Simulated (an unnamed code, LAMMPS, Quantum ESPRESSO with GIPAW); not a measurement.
# 29Si and 1H NMR of a model of amorphous silica with Si-H groups, part 3 of 3

LAMMPS, the unnamed code and Quantum ESPRESSO with GIPAW; PBE.

So far. Step 3 (Field gradients): The largest coupling is 6.7 MHz, on O37 (bridging Si-O-Si).

## 5. Magnetic response

Level of this step: DFT, PBE, plane-wave PAW (pslibrary 1.0.0 recipes), scalar-relativistic, GIPAW shieldings (Quantum ESPRESSO with GIPAW).

Linear response to a magnetic field of long wavelength gives the induced current, and from it the shielding tensor of every atom at once.

Contents of nmr.in:

```
&inputgipaw
  job = 'nmr'
  prefix = 'x'
  tmp_dir = './tmp/'
  restart_mode = 'from_scratch'
  verbosity = 'low'
  q_gipaw = 0.01
  spline_ps = .true.
  conv_threshold = 1.0d-12
  use_nmr_macroscopic_shape = .false.
  pawproj(1) = .true.
  pawproj(2) = .true.
  pawproj(3) = .true.
/
```

Launch:

```console
> mpirun -np 4 gipaw.x -in nmr.in > nmr.out
```

Output:

```text
[banner, memory and clock lines left out]
[a note of our patched build left out]

     Parallelizing q-star over 1 images

     IMPORTANT: XC functional enforced from input :
     Exchange-correlation= PBE
                           (   1   4   3   4   0   0   0)
     Any further DFT definition will be discarded
     Please, verify this is what you really want

     Check: negative core charge=   -0.000003
[...]
projs nearly linearly dependent: l=0  n1,n2= 1, 2  s=  0.99968852
[...]
alpha_pv=     38.9984 eV

     spline_ps is .false., expect some extrapolation errors

     q-space interpolation up to    60.00 Rydberg

     GIPAW job: nmr
     NMR macroscopic correction: no
[...]
Computing the magnetic susceptibility     isolve=0    ethr=  0.1000E-11
     Starting from scratch
     k-point #    1 of     1      pool #  1

     End of magnetic susceptibility calculation

     f-sum rule (1st term):
          -219.1431          0.0480          0.0410
             0.0472       -219.1982          0.0263
             0.0397          0.0256       -219.1841

     f-sum rule (2nd term):
            -4.8684         -0.0143         -0.0087
            -0.0142         -4.8377          0.0026
            -0.0086          0.0022         -4.8603

     f-sum rule (should be  -224.0769):
          -224.0115          0.0337          0.0322
             0.0331       -224.0359          0.0289
             0.0310          0.0278       -224.0444

[... susceptibilities left out ...]
     Contributions to the NMR chemical shifts: -------------------------------

     Macroscopic shape contribution in ppm:                    0.00
             0.0000          0.0000          0.0000
             0.0000          0.0000          0.0000
             0.0000          0.0000          0.0000

     Core contribution in ppm:

     Atom  1  Si  pos: (  0.863696  0.310020  0.519774)  core sigma:         837.79
     Atom  2  Si  pos: (  0.554935  0.403473  1.020486)  core sigma:         837.79
     Atom  3  Si  pos: (  0.356294  0.560949  0.482437)  core sigma:         837.79
     Atom  4  Si  pos: (  0.201657  0.787403  0.719849)  core sigma:         837.79
     Atom  5  Si  pos: (  0.327953  1.110055  0.560076)  core sigma:         837.79
[...]
Atom 15  Si  pos: (  0.239854  0.389203  0.163874)  core sigma:         837.79
     Atom 16  H   pos: (  0.548754  0.080598  0.613402)  core sigma:           0.00
     Atom 17  H   pos: (  0.706214  1.187792  0.040590)  core sigma:           0.00
     Atom 18  H   pos: (  0.732519  0.198443  0.467755)  core sigma:           0.00
     Atom 19  H   pos: (  0.692518  1.249788  0.788956)  core sigma:           0.00
     Atom 20  O   pos: (  0.023269  0.294007  0.606494)  core sigma:         271.07
     Atom 21  O   pos: (  0.911444  0.427558  0.365026)  core sigma:         271.07
     Atom 22  O   pos: (  0.275334  0.431912  0.355560)  core sigma:         271.07
     Atom 23  O   pos: ( -0.152539  1.113024  0.664403)  core sigma:         271.07
     Atom 24  O   pos: (  0.511104  0.474676  0.572288)  core sigma:         271.07
[...]
Atom 47  O   pos: (  0.810314  0.429612  0.671187)  core sigma:         271.07

     Bare contribution in ppm:

     Atom  1  Si  pos: (  0.863696  0.310020  0.519774)  bare sigma:         -26.57
[...]
Atom  2  Si  pos: (  0.554935  0.403473  1.020486)  bare sigma:         -25.63
[...]
Atom  3  Si  pos: (  0.356294  0.560949  0.482437)  bare sigma:         -26.13
[...]
Atom  4  Si  pos: (  0.201657  0.787403  0.719849)  bare sigma:         -26.33
[...]
Atom  5  Si  pos: (  0.327953  1.110055  0.560076)  bare sigma:         -26.36
[...]
Atom 15  Si  pos: (  0.239854  0.389203  0.163874)  bare sigma:         -25.60
[...]
Atom 23  O   pos: ( -0.152539  1.113024  0.664403)  Total sigma:         196.82
[...]
O      23    anisotropy:     61.86    eta:    0.2324
[...]
Atom 24  O   pos: (  0.511104  0.474676  0.572288)  Total sigma:         200.04
[...]
O      24    anisotropy:     65.95    eta:    0.2129
[...]
Atom 25  O   pos: (  0.728595  0.380850  0.100552)  Total sigma:         206.77
[...]
O      25    anisotropy:     79.02    eta:    0.1700
[...]
Atom 26  O   pos: (  0.693693  0.735949  0.643219)  Total sigma:         207.58
[...]
O      26    anisotropy:     63.78    eta:    0.3056
[...]
Atom 27  O   pos: (  0.425567  0.723998  0.391942)  Total sigma:         195.97
[...]
O      27    anisotropy:     64.45    eta:    0.1054
[...]
Atom 28  O   pos: (  0.592113  0.542694  0.882654)  Total sigma:         206.30
[...]
O      28    anisotropy:     78.12    eta:    0.1790
[...]
Atom 29  O   pos: (  0.225671  1.079656  1.026862)  Total sigma:         191.44
[...]
O      29    anisotropy:     72.80    eta:    0.0775
[...]
Atom 30  O   pos: (  0.010942  0.838514  0.710693)  Total sigma:         203.83
[...]
O      30    anisotropy:     80.41    eta:    0.1060
[...]
Atom 31  O   pos: (  0.213889  0.193174  0.142510)  Total sigma:         209.81
[...]
O      31    anisotropy:     81.89    eta:    0.1460
[...]
Atom 32  O   pos: (  0.225350  0.615027  0.624015)  Total sigma:         203.18
[...]
O      32    anisotropy:     57.27    eta:    0.3098
[...]
Atom 33  O   pos: (  0.041217 -0.072582  0.105883)  Total sigma:         206.16
[...]
O      33    anisotropy:     66.72    eta:    0.1219
[...]
Atom 34  O   pos: (  0.539133  0.221433  0.939961)  Total sigma:         197.82
[...]
O      34    anisotropy:     85.22    eta:    0.4925
[...]
Atom 35  O   pos: (  0.272610  0.782867  0.906478)  Total sigma:         196.03
[...]
O      35    anisotropy:     52.85    eta:    0.5870
[...]
Atom 36  O   pos: (  0.454482  0.871991  0.121810)  Total sigma:         205.84
[...]
O      36    anisotropy:     66.53    eta:    0.1551
[...]
Atom 37  O   pos: (  0.093980  0.136464  0.885524)  Total sigma:         206.84
[...]
O      37    anisotropy:     80.37    eta:    0.1381
[...]
Atom 38  O   pos: (  0.243184  0.072536  0.589456)  Total sigma:         195.74
[...]
O      38    anisotropy:     90.02    eta:    0.3433
[...]
Atom 39  O   pos: (  0.158942  0.845143  0.265049)  Total sigma:         191.83
[...]
O      39    anisotropy:     73.30    eta:    0.1193
[...]
Atom 40  O   pos: (  0.370819  1.064045  0.368515)  Total sigma:         180.58
[...]
O      40    anisotropy:     72.67    eta:    0.3678
[...]
Atom 41  O   pos: (  0.509106  1.028377  0.894224)  Total sigma:         198.80
[...]
O      41    anisotropy:     56.28    eta:    0.3593
[...]
Atom 42  O   pos: (  0.880871  0.839382  0.393582)  Total sigma:         209.48
[...]
O      42    anisotropy:     93.01    eta:    0.0712
[...]
Atom 43  O   pos: (  0.879329  0.655440  0.129001)  Total sigma:         203.39
[...]
O      43    anisotropy:     72.49    eta:    0.1689
[...]
Atom 44  O   pos: (  0.312917  0.928052  0.637177)  Total sigma:         165.80
[...]
O      44    anisotropy:     50.62    eta:    0.5485
[...]
Atom 45  O   pos: (  0.400900  0.445135  0.060410)  Total sigma:         212.55
[...]
O      45    anisotropy:     83.88    eta:    0.0237
[...]
Atom 46  O   pos: (  0.070206  0.478373  0.104078)  Total sigma:         203.20
[...]
O      46    anisotropy:     66.01    eta:    0.2187
[...]
Atom 47  O   pos: (  0.810314  0.429612  0.671187)  Total sigma:         189.08
[...]
O      47    anisotropy:     58.24    eta:    0.3707
[...]
```

This build of gipaw.x prints that it isn't audited and that its numbers are no references by themselves.

The f-sum rule, a check on cutoff and mesh, is missed by at most 0.065 electrons on its diagonal, or 0.001 an atom. Its off-diagonal terms don't vanish on a single k-point.

## 6. NMR parameters atom by atom

To read the numbers as a spectroscopist would, each atom is sorted by its first and second neighbours.

To turn shieldings into shifts, lines fitted to measured solids are used. 17O: δ = (263.5 − σ) / 1.182, zero at liquid water, fitted to 7 measured sites in Al2O3, Li2SO4·H2O, MgO, Na2Si2O5 and SiO2, with a scatter of 5.0 ppm (standard error over the points kept). Those crystals were relaxed in atoms and cell by the unnamed code on the PAW set used for this model (soft_1). The σ that goes into the line is σ_iso plus the shape term of a spherical sample, 6.9 ppm here. No line is used for 1H: its fit to 5 measured sites scatters by 1.0 ppm, over our bar.

The shieldings hold no macroscopic shape term. Neighbours count within bond cut-offs, each next neighbour once, also across a shared edge; Qn counts bridges to any network cation, and angles are those at anions between two network cations; modifiers count anions within a fixed reach (Li 2.6, Na and Ca 3.0, Sr 3.2, Ba 3.4, K 3.45 Å to O), and bonds to H stay out of an anion's mean; (×n) marks like atoms. Qn is a tetrahedron with n bridging anions; a number in brackets is a coordination number. C_Q is for 2H and 17O.

| atom | surroundings | further | mean bond (Å) | bridge angle (°) | σ_iso (ppm) | span (ppm) | δ_iso (ppm) | C_Q (MHz) | η_Q |
| --- | --- | --- | --- | --- | --- | --- | --- | --- | --- |
| Si1 | HSiO3 | next 3 Si | 1.635 | 140 | 400.2 | 23.5 | - | - | - |
| Si2 | Q4 | next 4 Si | 1.634 | 141 | 431.7 | 24.2 | - | - | - |
| Si3 | Q4 | next 4 Si | 1.630 | 137 | 427.0 | 30.5 | - | - | - |
| Si4 | Q4 | next 4 Si | 1.624 | 138 | 426.7 | 53.6 | - | - | - |
| Si5 | HSiO3 | next 3 Si | 1.635 | 144 | 402.2 | 35.9 | - | - | - |
| Si6 | Q4 | next 4 Si | 1.632 | 146 | 434.6 | 30.4 | - | - | - |
| Si7 | Q4 | next 4 Si | 1.634 | 141 | 429.4 | 17.3 | - | - | - |
| Si8 | Q4 | next 4 Si | 1.628 | 144 | 433.8 | 37.6 | - | - | - |
| Si9 | Q4 | next 4 Si | 1.628 | 144 | 433.7 | 40.8 | - | - | - |
| Si10 | Q4 | next 4 Si | 1.629 | 149 | 437.6 | 24.6 | - | - | - |
| Si11 | HHSiO2 | next 2 Si | 1.655 | 128 | 356.1 | 16.5 | - | - | - |
| Si12 | Q4 | next 4 Si | 1.630 | 135 | 421.8 | 40.6 | - | - | - |
| Si13 | Q4 | next 4 Si | 1.627 | 136 | 421.1 | 52.9 | - | - | - |
| Si14 | Q4 | next 4 Si | 1.630 | 134 | 421.5 | 21.4 | - | - | - |
| Si15 | Q4 | next 4 Si | 1.635 | 144 | 434.3 | 12.0 | - | - | - |
| H16 | H on Si | - | - | - | 18.45 | 4.3 | - | 0.102 | 0.03 |
| H17 | H on Si | - | - | - | 18.27 | 5.6 | - | 0.094 | 0.01 |
| H18 | H on Si | - | - | - | 18.49 | 4.8 | - | 0.097 | 0.01 |
| H19 | H on Si | - | - | - | 18.23 | 7.8 | - | 0.105 | 0.04 |
| O20 | bridging Si-O-Si | - | 1.624 | 143 | 197.8 | - | 49.8 | -6.14 | 0.19 |
| O21 | bridging Si-O-Si | - | 1.635 | 147 | 191.3 | - | 55.3 | -6.10 | 0.19 |
| O22 | bridging Si-O-Si | - | 1.628 | 146 | 211.0 | - | 38.6 | -6.53 | 0.19 |
| O23 | bridging Si-O-Si | - | 1.631 | 131 | 196.8 | - | 50.6 | -5.71 | 0.47 |
| O24 | bridging Si-O-Si | - | 1.632 | 132 | 200.0 | - | 47.9 | -5.43 | 0.41 |
| O25 | bridging Si-O-Si | - | 1.635 | 148 | 206.8 | - | 42.2 | -6.51 | 0.10 |
| O26 | bridging Si-O-Si | - | 1.629 | 135 | 207.6 | - | 41.5 | -6.08 | 0.30 |
| O27 | bridging Si-O-Si | - | 1.626 | 138 | 196.0 | - | 51.3 | -6.02 | 0.31 |
| O28 | bridging Si-O-Si | - | 1.628 | 137 | 206.3 | - | 42.6 | -5.97 | 0.27 |
| O29 | bridging Si-O-Si | - | 1.615 | 168 | 191.4 | - | 55.2 | -6.47 | 0.11 |
| O30 | bridging Si-O-Si | - | 1.626 | 149 | 203.8 | - | 44.7 | -6.26 | 0.21 |
| O31 | bridging Si-O-Si | - | 1.627 | 145 | 209.8 | - | 39.6 | -6.30 | 0.21 |
| O32 | bridging Si-O-Si | - | 1.633 | 131 | 203.2 | - | 45.3 | -5.76 | 0.30 |
| O33 | bridging Si-O-Si | - | 1.641 | 135 | 206.2 | - | 42.7 | -6.34 | 0.28 |
| O34 | bridging Si-O-Si | - | 1.648 | 129 | 197.8 | - | 49.8 | -5.46 | 0.38 |
| O35 | bridging Si-O-Si | - | 1.638 | 123 | 196.0 | - | 51.3 | -5.56 | 0.35 |
| O36 | bridging Si-O-Si | - | 1.621 | 123 | 205.8 | - | 43.0 | -4.84 | 0.63 |
| O37 | bridging Si-O-Si | - | 1.638 | 149 | 206.8 | - | 42.1 | -6.71 | 0.10 |
| O38 | bridging Si-O-Si | - | 1.632 | 159 | 195.7 | - | 51.5 | -6.50 | 0.12 |
| O39 | bridging Si-O-Si | - | 1.627 | 155 | 191.8 | - | 54.9 | -6.07 | 0.10 |
| O40 | bridging Si-O-Si | - | 1.649 | 124 | 180.6 | - | 64.4 | -5.38 | 0.26 |
| O41 | bridging Si-O-Si | - | 1.638 | 128 | 198.8 | - | 49.0 | -5.60 | 0.43 |
| O42 | bridging Si-O-Si | - | 1.625 | 159 | 209.5 | - | 39.9 | -6.70 | 0.12 |
| O43 | bridging Si-O-Si | - | 1.627 | 130 | 203.4 | - | 45.1 | -5.51 | 0.44 |
| O44 | bridging Si-O-Si | - | 1.620 | 149 | 165.8 | - | 76.9 | -5.81 | 0.06 |
| O45 | bridging Si-O-Si | - | 1.631 | 148 | 212.6 | - | 37.3 | -6.66 | 0.07 |
| O46 | bridging Si-O-Si | - | 1.644 | 138 | 203.2 | - | 45.2 | -6.45 | 0.17 |
| O47 | bridging Si-O-Si | - | 1.632 | 131 | 189.1 | - | 57.2 | -5.24 | 0.33 |

Gathered by surroundings (P_Q = |C_Q| (1 + η²/3)^½):

| nucleus | surroundings | atoms | scale | mean (ppm) | range (ppm) | mean P_Q (MHz) |
| --- | --- | --- | --- | --- | --- | --- |
| 29Si | HHSiO2 | 1 | σ_iso | 356.1 | - | - |
| 29Si | HSiO3 | 2 | σ_iso | 401.2 | 400.2 to 402.2 | - |
| 29Si | Q4 | 12 | σ_iso | 429.4 | 421.1 to 437.6 | - |
| 1H | H on Si | 4 | σ_iso | 18.36 | 18.23 to 18.49 | - |
| 17O | bridging Si-O-Si | 28 | δ_iso | 48.4 | 37.3 to 76.9 | 6.08 |

Simulated spectrum: 17O fast MAS, 11.7 T (67.6 MHz), central transition to second order, lines broadened by 4 ppm; rigid lattice, with dipolar and J couplings and satellite transitions left out.

δ (ppm), intensity and a bar:
```
     85.6       0.00 
     79.4       0.00 
     73.2       0.00 
     67.0       0.00 
     60.7       0.06 ##
     54.5       0.07 ##
     48.3       0.11 ###
     42.1       0.28 ########
     35.9       0.49 ###############
     29.7       0.67 ####################
     23.4       0.86 ##########################
     17.2       1.00 ##############################
     16.2       1.00 ##############################
     11.0       0.95 ############################
      4.8       0.79 ########################
     -1.4       0.73 ######################
     -7.6       0.71 #####################
    -13.9       0.64 ###################
    -20.1       0.60 ##################
    -26.3       0.54 ################
    -32.5       0.47 ##############
    -38.7       0.35 ##########
    -44.9       0.29 #########
    -51.2       0.21 ######
    -57.4       0.10 ###
    -63.6       0.06 ##
    -69.8       0.05 #
    -76.0       0.04 #
    -82.2       0.03 #
    -88.5       0.02 #
    -94.7       0.01 
   -100.9       0.01 
   -107.1       0.00 
   -113.3       0.00 
   -119.5       0.00 
   -125.8       0.00 
   -131.5       0.00
```

Well-separated maxima, weaker and overlapping ones left out (ppm: height): 16.2: 1.00.

## 7. Outcome

| Item | Value |
| --- | --- |
| non-bridging anions (with OH) per network cation | 0.00 |
| 29Si, HHSiO2 | 1 atom, mean σ_iso 356.1 ppm |
| 29Si, HSiO3 | 2 atoms, mean σ_iso 401.2 ppm |
| 29Si in Q4 | 12 atoms, mean σ_iso 429.4 ppm |
| 1H, H on Si | 4 atoms, mean σ_iso 18.36 ppm |
| 17O, bridging Si-O-Si | 28 atoms, mean δ_iso 48.4 ppm, mean P_Q 6.08 MHz |

**Reading.** The 47 atoms fall into 5 classes of surroundings; 29Si covers σ_iso 356.1 to 437.6 ppm over HHSiO2, HSiO3 and Q4. Over the 12 sites of class Q4, σ_iso rises with the mean bridging angle, by 1.1 ppm for each degree (correlation +0.97). The cell grew by 2.8 % in volume. The shares of structural units belong to this one small cell, cooled at 20 K/ps, and are not those of a real glass. The Si-H groups were made from Si-F groups after the quench, so their surroundings are those of a fluorinated melt. In tests on four oxide crystals this set-up gave field gradients 4 to 9 % above those of a second PAW code at oxygen, and 6 % below at Al in corundum. Shieldings of H without the shape term lie 6.9 ppm below those of a spherical sample. Hydrogen's values are less sure: it is a fixed classical nucleus here, and the bulk susceptibility matters on its narrow scale. The response used a single k-point, (¼, ¼, ¼). In tests on three oxide cells of about 25 atoms that left errors of 1 to 3.5 ppm on Si and Al, under 1 ppm on B, Li and H and 5 to 12 ppm on O (r.m.s., against a shifted 2×2×2 mesh); other nuclei were not tested. Spans missed by up to 10 ppm on Si and Al and by tens of ppm on O, so none are given for anions.

[Banner, clock, file and message-heading lines were taken out of the pw.x and gipaw.x logs.]

[Logs are printed without paths, hosts, clocks, repeated set-up lines and the standing remarks that a program may print on its own settings, such as how far it seeks lower states.]

[Hosts, paths, dates, database ids (printed as entryN), source tags and the programs' standing remarks are cut or masked in the printed files.]

[Where a shifted k mesh is named, it is that of the shielding runs; field gradients and relaxations by the unnamed code can have run on the unshifted mesh.]

[This study's Quantum ESPRESSO runs used a patched development version (8.0dev).]
